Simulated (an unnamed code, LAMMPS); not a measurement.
# Amorphous 29Ga2O3-71GeO2 (mol %) (86 atoms): geometry optimisation, part 2 of 3

How does amorphous 29Ga2O3-71GeO2 (mol %) (86 atoms) relax, and what do bonds, charges and levels look like afterwards?

unnamed code; Kohn-Sham DFT, PBE, PAW (set soft_2), plane waves.

The cell: 14 Ga, 17 Ge and 55 O. The quench rate of 100 K/ps far exceeds what a furnace or splat quench reaches. The starting topology of bonds comes from the classical model. Only the Γ point is sampled, in a cell whose shortest periodic width is 11 Å.

So far. Step 3 (Single point at the start): Neighbours are counted within 2.12 Å (O-Ge), 2.43 Å (O-Ga).

### Step 4. Relaxation

The atoms are relaxed in the fixed cell, aiming at the force tolerance of the input.

Input file input.yaml:

```yaml
crystal:
  lattice:
    - [10.94387, 0.0, 0.0]
    - [0.0, 10.94387, 0.0]
    - [0.0, 0.0, 10.94387]
  atoms:
    [... the 86 atom lines of step 3 ...]
kpoints:
  mp_grid: { grid: [1, 1, 1] }
hamiltonian:
  xc: pbe
scf:
  occupations: { method: fixed }
output:
  forces: true
relax:
  f_tol: 0.05
  max_steps: 120
```

Command:

```
$ dft run input.yaml --threads 4 --pin off --max-ram 8192MiB --backend cpu --events-out ev --progress --plain --runs-dir out
```

Numbers of over 12 decimals in the logs are rounded to 6 here.

Output:

```text
[...]
Crystal: 86 atoms, lattice volume = 1310.729 Å³
Basis set: ecut = 420 eV, 25677 PW (Γ), exchange–correlation on 150×150×150 points (8 copies of the dense FFT grid, shifted against one another)
Bands: 461, of which v1, the nominal top of the filled ones, is band 375 counted from 1 (374 counted from 0)
Symmetry: 1 space group operations
[...]
k-points: 1
[...]
SCF iter   1: F=—  HF=-157175.099829 eV  |F-HF|=—  |Δ(HF+E_count)|=         —  Δρ=2.97e-3  dr2=1.03e-1  ethr=1.77e-3  ⟨swp⟩=5.0  Hψ=1546  notcnv=0  defer=83
[...]
SCF iter   6: F=-157175.091900 eV  HF=-157175.091903 eV  |F-HF|=2.70e-6  |Δ(HF+E_count)|=   1.57e-5  Δρ=3.56e-5  dr2=1.44e-5  ethr=8.33e-9  ⟨swp⟩=2.0  Hψ=1443  notcnv=0
SCF 1 converged in 6 iterations: F = -157175.091900 eV  dr2 = 1.44e-5
[...]
relax step   1: F+E_penalty+E_count = -157175.09189995 eV  Δ(F+E_penalty+E_count) = +0.000e0 eV  max|allowed force component| = 2.505e0 eV/Å  Δτ_max = 0.0000 Å  (6 SCF iters, dr2 threshold 6.25e-5 eV, accepted)
[...]
relax step   2: F+E_penalty+E_count = -157179.09332142 eV  Δ(F+E_penalty+E_count) = -4.001e0 eV  max|allowed force component| = 1.397e0 eV/Å  Δτ_max = 0.1582 Å  (8 SCF iters, dr2 threshold 1.00e-4 eV, accepted)
[...]
relax step   3: F+E_penalty+E_count = -157180.81554617 eV  Δ(F+E_penalty+E_count) = -1.722e0 eV  max|allowed force component| = 7.264e-1 eV/Å  Δτ_max = 0.1861 Å  (8 SCF iters, dr2 threshold 1.00e-4 eV, accepted)
relax step   4: F+E_penalty+E_count = -157181.34582306 eV  Δ(F+E_penalty+E_count) = -5.303e-1 eV  max|allowed force component| = 2.948e-1 eV/Å  Δτ_max = 0.2000 Å  (8 SCF iters, dr2 threshold 1.00e-4 eV, accepted)
relax step   5: F+E_penalty+E_count = -157181.58478158 eV  Δ(F+E_penalty+E_count) = -2.390e-1 eV  max|allowed force component| = 2.235e-1 eV/Å  Δτ_max = 0.2000 Å  (8 SCF iters, dr2 threshold 1.43e-5 eV, accepted)
relax step   6: F+E_penalty+E_count = -157181.65447656 eV  Δ(F+E_penalty+E_count) = -6.969e-2 eV  max|allowed force component| = 9.198e-1 eV/Å  Δτ_max = 0.1727 Å  (8 SCF iters, dr2 threshold 8.23e-6 eV, accepted)
relax step   7: F+E_penalty+E_count = -157181.86946624 eV  Δ(F+E_penalty+E_count) = -2.150e-1 eV  max|allowed force component| = 2.300e-1 eV/Å  Δτ_max = 0.2000 Å  (7 SCF iters, dr2 threshold 1.00e-4 eV, accepted)
relax step   8: F+E_penalty+E_count = -157181.91316389 eV  Δ(F+E_penalty+E_count) = -4.370e-2 eV  max|allowed force component| = 6.464e-1 eV/Å  Δτ_max = 0.1971 Å  (8 SCF iters, dr2 threshold 3.31e-6 eV, accepted)
relax step   9: F+E_penalty+E_count = -157182.09204777 eV  Δ(F+E_penalty+E_count) = -1.789e-1 eV  max|allowed force component| = 2.553e-1 eV/Å  Δτ_max = 0.2000 Å  (7 SCF iters, dr2 threshold 2.61e-5 eV, accepted)
relax step  10: F+E_penalty+E_count = -157182.21039932 eV  Δ(F+E_penalty+E_count) = -1.184e-1 eV  max|allowed force component| = 2.270e-1 eV/Å  Δτ_max = 0.2000 Å  (8 SCF iters, dr2 threshold 1.02e-5 eV, accepted)
relax step  11: F+E_penalty+E_count = -157182.29312492 eV  Δ(F+E_penalty+E_count) = -8.273e-2 eV  max|allowed force component| = 3.592e-1 eV/Å  Δτ_max = 0.1937 Å  (8 SCF iters, dr2 threshold 8.04e-6 eV, accepted)
relax step  12: F+E_penalty+E_count = -157182.36281836 eV  Δ(F+E_penalty+E_count) = -6.969e-2 eV  max|allowed force component| = 1.151e-1 eV/Å  Δτ_max = 0.2000 Å  (7 SCF iters, dr2 threshold 1.00e-4 eV, accepted)
relax step  13: F+E_penalty+E_count = -157182.40821844 eV  Δ(F+E_penalty+E_count) = -4.540e-2 eV  max|allowed force component| = 1.958e-1 eV/Å  Δτ_max = 0.2000 Å  (11 SCF iters, accepted)
relax step  14: F+E_penalty+E_count = -157182.42591075 eV  Δ(F+E_penalty+E_count) = -1.769e-2 eV  max|allowed force component| = 2.802e-1 eV/Å  Δτ_max = 0.0787 Å  (8 SCF iters, dr2 threshold 3.94e-6 eV, accepted)
relax step  15: F+E_penalty+E_count = -157182.44675346 eV  Δ(F+E_penalty+E_count) = -2.084e-2 eV  max|allowed force component| = 3.553e-1 eV/Å  Δτ_max = 0.2000 Å  (7 SCF iters, dr2 threshold 7.85e-5 eV, accepted)
relax step  16: F+E_penalty+E_count = -157182.47387560 eV  Δ(F+E_penalty+E_count) = -2.712e-2 eV  max|allowed force component| = 1.595e-1 eV/Å  Δτ_max = 0.0622 Å  (6 SCF iters, dr2 threshold 1.00e-4 eV, accepted)
relax step  17: F+E_penalty+E_count = -157182.43179029 eV  Δ(F+E_penalty+E_count) = +4.209e-2 eV  max|allowed force component| = 3.066e-1 eV/Å  Δτ_max = 0.2000 Å  (8 SCF iters, dr2 threshold 5.13e-6 eV, rejected (line search))
relax step  18: F+E_penalty+E_count = -157182.48565913 eV  Δ(F+E_penalty+E_count) = -1.178e-2 eV  max|allowed force component| = 1.067e-1 eV/Å  Δτ_max = 0.0599 Å  (11 SCF iters, accepted)
relax step  19: F+E_penalty+E_count = -157182.48899468 eV  Δ(F+E_penalty+E_count) = -3.336e-3 eV  max|allowed force component| = 7.633e-2 eV/Å  Δτ_max = 0.1000 Å  (10 SCF iters, accepted)
relax step  20: F+E_penalty+E_count = -157182.49503531 eV  Δ(F+E_penalty+E_count) = -6.041e-3 eV  max|allowed force component| = 5.187e-2 eV/Å  Δτ_max = 0.0208 Å  (6 SCF iters, dr2 threshold 2.61e-6 eV, accepted)
[...]
relax step  21: F+E_penalty+E_count = -157182.49531814 eV  Δ(F+E_penalty+E_count) = -2.828e-4 eV  max|allowed force component| = 3.769e-2 eV/Å  Δτ_max = 0.0416 Å  (9 SCF iters, accepted)
SCF converged after 9 iterations
Free energy (F): -157182.495318 eV
[...]
Internal energy: -157182.495318 eV  (E = F + TS)
E sigma→0 (E₀):  -157182.495318 eV
Fermi energy:    3.508230 eV
[...]
--- Forces (eV/Å), atoms counted from 1 ---
  atom   1  Ga     0.00824086    -0.00782511     0.00019226
  atom   2  Ga     0.00807337    -0.02077883    -0.03503061
  atom   3  Ga    -0.00031617    -0.01028602     0.01250740
  atom   4  Ga     0.01265840     0.01386782    -0.00303243
  atom   5  Ga     0.00898614     0.00300864     0.00323548
  atom   6  Ga    -0.01121988    -0.00501553     0.00373797
  atom   7  Ga    -0.01853232     0.01994344     0.02275968
  atom   8  Ga    -0.02502160    -0.00022586    -0.00581822
  atom   9  Ga     0.00382461     0.00404269    -0.00245731
  atom  10  Ga    -0.01671338    -0.00332487     0.01022106
  atom  11  Ga    -0.01257267    -0.00135602    -0.00973495
  atom  12  Ga     0.00542717    -0.02134257    -0.00736529
  atom  13  Ga    -0.01652380     0.00903270     0.00999528
  atom  14  Ga     0.00899393     0.00639394     0.03769279
[...]
atom  85  O     -0.00154462    -0.00996805     0.00600485
  atom  86  O     -0.00811740     0.00867629    -0.01124082
  max |Σ_I F_I| component: 3.83e-5 eV/Å
--- Relaxed structure (21 steps of the walk, 20 accepted, 0 SCFs on fresh bases) ---
  F+E_penalty+E_count = -157182.49531814 eV   max|allowed force component| = 3.769e-2 eV/Å
  atoms:
    - { symbol: Ga, position: [0.221141, 0.707009, 0.043946] }
    - { symbol: Ga, position: [0.527091, 0.018896, 0.273201] }
    - { symbol: Ga, position: [0.567778, 0.064269, 1.008294] }
    - { symbol: Ga, position: [0.213059, 0.230346, 0.802643] }
[...]
- { symbol: O, position: [0.499252, 0.439757, 0.023675] }
```

Elapsed: 2.1 min, on 4 threads of Intel Xeon 6975P-C (Granite Rapids), shared host; peak memory 2 GiB.

Step by step:

```csv
step,energy less that of the first step (eV),largest force component (eV/Å)
1,0.0000,2.5054
2,-4.0014,1.3972
3,-5.7236,0.7264
4,-6.2539,0.2948
5,-6.4929,0.2235
6,-6.5626,0.9198
7,-6.7776,0.2300
8,-6.8213,0.6464
9,-7.0001,0.2553
10,-7.1185,0.2270
11,-7.2012,0.3592
12,-7.2709,0.1151
13,-7.3163,0.1958
14,-7.3340,0.2802
15,-7.3549,0.3553
16,-7.3820,0.1595
17,-7.3399,0.3066
18,-7.3938,0.1067
19,-7.3971,0.0763
20,-7.4031,0.0519
21,-7.4034,0.0377
```

Relaxation step 17 was tried and not accepted.

The atoms that moved most (Å):

```
atom      dx      dy      dz  length
 O85  -0.445   0.950   0.494   1.160
 O33   0.082   1.101  -0.354   1.160
 O34  -0.533   0.757   0.555   1.079
 O80  -0.014  -0.420  -0.772   0.879
 O44  -0.404  -0.542   0.536   0.863
 O55  -0.227   0.649  -0.442   0.817
Ga14  -0.359   0.711  -0.083   0.800
Ge19   0.587  -0.482  -0.128   0.771
```

The relaxation changed the energy by -86.1 meV/atom, and atoms moved by 0.47 Å r.m.s., 1.2 Å at most.

### Step 5. Distances and neighbours after relaxation

Bonds before and after, by the cutoffs listed below:

```csv
pair,bonds before,bonds after,mean before (Å),mean after (Å),spread before (Å),spread after (Å)
O-Ge,68,69,1.747,1.802,0.034,0.059
O-Ga,66,63,2.016,1.956,0.125,0.117
```

Density 3.92 g/cm³, 15.24 Å³ an atom.

Pair distribution functions g(r), in bins of 0.2 Å:

```csv
r (Å),total,O-O,O-Ge,O-Ga,Ge-Ge,Ge-Ga,Ga-Ga
1.70,1.95,0.00,7.55,0.21,0.00,0.00,0.00
1.90,2.75,0.00,4.21,8.10,0.00,0.00,0.00
2.10,0.57,0.00,0.14,2.57,0.00,0.00,0.00
2.30,0.06,0.00,0.00,0.27,0.00,0.00,0.00
2.50,0.25,0.43,0.18,0.12,0.00,0.00,0.00
2.70,0.74,1.63,0.07,0.28,0.00,0.00,0.00
2.90,1.71,3.84,0.07,0.24,0.00,0.00,3.02
3.10,1.27,2.00,0.23,0.62,1.11,2.47,2.20
3.30,1.11,1.02,0.46,0.44,4.25,4.22,1.91
3.50,0.84,0.79,0.59,0.54,0.60,2.71,2.16
3.70,0.81,0.38,1.35,1.00,0.27,1.14,0.79
3.90,0.99,0.61,1.50,1.55,0.47,0.00,0.72
4.10,0.95,0.72,1.10,1.41,0.42,0.77,0.64
4.30,1.09,0.74,1.84,1.10,0.60,0.71,0.85
4.50,1.23,0.75,1.58,2.10,1.07,0.54,0.27
4.70,1.08,0.82,1.18,1.59,0.98,0.80,0.95
4.90,1.02,1.11,0.88,0.96,1.66,1.00,0.45
5.10,0.88,0.99,0.84,0.63,0.97,0.94,1.03
5.30,1.07,1.52,0.58,0.60,1.17,1.48,1.31
```

Bonds by pair of elements; cutoffs follow the first minimum of g(r), held within bounds set by covalent radii, and pairs that aren't listed don't count as bonded:

```csv
pair A-B,cutoff (Å),bonds,mean length (Å),spread (Å),shortest (Å),B about A,A about B
O-Ge,2.27,69,1.80,0.059,1.73,1.25,4.06
O-Ga,2.5,63,1.96,0.117,1.78,1.15,4.5
```

How many atoms have how many bonded neighbours:

```
element  mean   2   3   4  5
     Ga   4.5   0   0   7  7
     Ge  4.06   0   0  16  1
      O   2.4  33  22   0  0
```

Bond angles, per cent of each kind in bins of 5°:

```
angle (°)  O-Ga-O  O-Ge-O  Ga-O-Ge  Ga-O-Ga  Ge-O-Ge
    70–75     0.9     0.0      0.0      0.0      0.0
    75–80     4.5     0.9      0.0      0.0      0.0
    80–85    12.5     0.9      0.0      0.0      0.0
    85–90     8.0     0.9      0.0      0.0      0.0
    90–95     9.8     1.9      0.0     11.1      0.0
   95–100     8.9     8.5      1.9     22.2      0.0
  100–105     9.8    18.9      1.9     11.1      0.0
  105–110    10.7    22.6     13.2      7.4      0.0
  110–115     6.2    22.6      9.4      7.4      5.3
  115–120     6.2    17.9      9.4     18.5      5.3
  120–125     2.7     0.9     13.2      0.0     15.8
  125–130     3.6     0.0      7.5      7.4     10.5
  130–135     3.6     2.8     22.6      0.0      5.3
  135–140     2.7     0.0      5.7      0.0     10.5
  140–145     1.8     0.0      7.5      7.4     36.8
  145–150     0.9     0.0      5.7      3.7      5.3
  150–155     0.9     0.0      1.9      0.0      0.0
  155–160     0.9     0.9      0.0      0.0      5.3
  160–165     2.7     0.0      0.0      3.7      0.0
  165–170     0.9     0.0      0.0      0.0      0.0
  170–175     0.9     0.0      0.0      0.0      0.0
  175–180     0.9     0.0      0.0      0.0      0.0
```

Bond angles (no mean is given where the spread exceeds 20°):

```
  angle  count  mean (°)  spread (°)
 O-Ga-O    112         -           -
 O-Ge-O    106       109         9.8
Ga-O-Ge     53       125        13.2
Ga-O-Ga     27       113        18.5
Ge-O-Ge     19       135        11.3
```

Oxygen atoms by the number of network formers (Si, P, Ge, B, Al, As, Ga) bound to them:

| network formers bound to O | O atoms | per cent |
| --- | --- | --- |
| 0 | 0 | 0 |
| 1 | 0 | 0 |
| 2 | 33 | 60 |
| 3 | 22 | 40 |

Network units: each former by its oxygen neighbours and how many of them bridge to another former:

| former | O neighbours | bridging O | atoms |
| --- | --- | --- | --- |
| Ge | 4 | 4 | 16 |
| Ge | 5 | 5 | 1 |
| Ga | 4 | 4 | 7 |
| Ga | 5 | 5 | 7 |

Bond length by coordination (bonds to H left out):

```
element  coordination  atoms  mean bond length (Å)
     Ga             4      7                  1.91
     Ga             5      7                  2.00
     Ge             4     16                  1.79
     Ge             5      1                  1.90
      O             2     33                  1.80
      O             3     22                  1.95
```

Rings of the network by King's shortest-path rule, up to 12 atoms, one path for each pair of neighbours; H, halogens, alkali and alkaline-earth atoms are left out, and the last column divides by all other atoms, bonded or not:

```
ring size (atoms)  rings  per network atom
                4      7             0.081
                6     16             0.186
                8     33             0.384
               10     35             0.407
               12     22             0.256
```

Counting bonds as in the table, 50 % of Ga atoms have 4 and as many 5, 94 % of Ge atoms have 4 and 60 % of O atoms have 2 bonded neighbours. 60 % of the oxygens bridge two formers (Ge and Ga) and 0 % are non-bridging; 40 % join three. The commonest Ge unit has 4 oxygens, 4 of them shared with other formers (16 of 17 atoms). Rings of 10 atoms are the most common (31 % of those counted); sizes run from 4 to 12, where the search stops.

(Part 2 of 3 ends here.)

[Logs are printed without paths, hosts, clocks, repeated set-up lines and the standing remarks that a program may print on its own settings, such as how far it seeks lower states.]

[Hosts, paths, dates, database ids (printed as entryN), source tags and the programs' standing remarks are cut or masked in the printed files.]
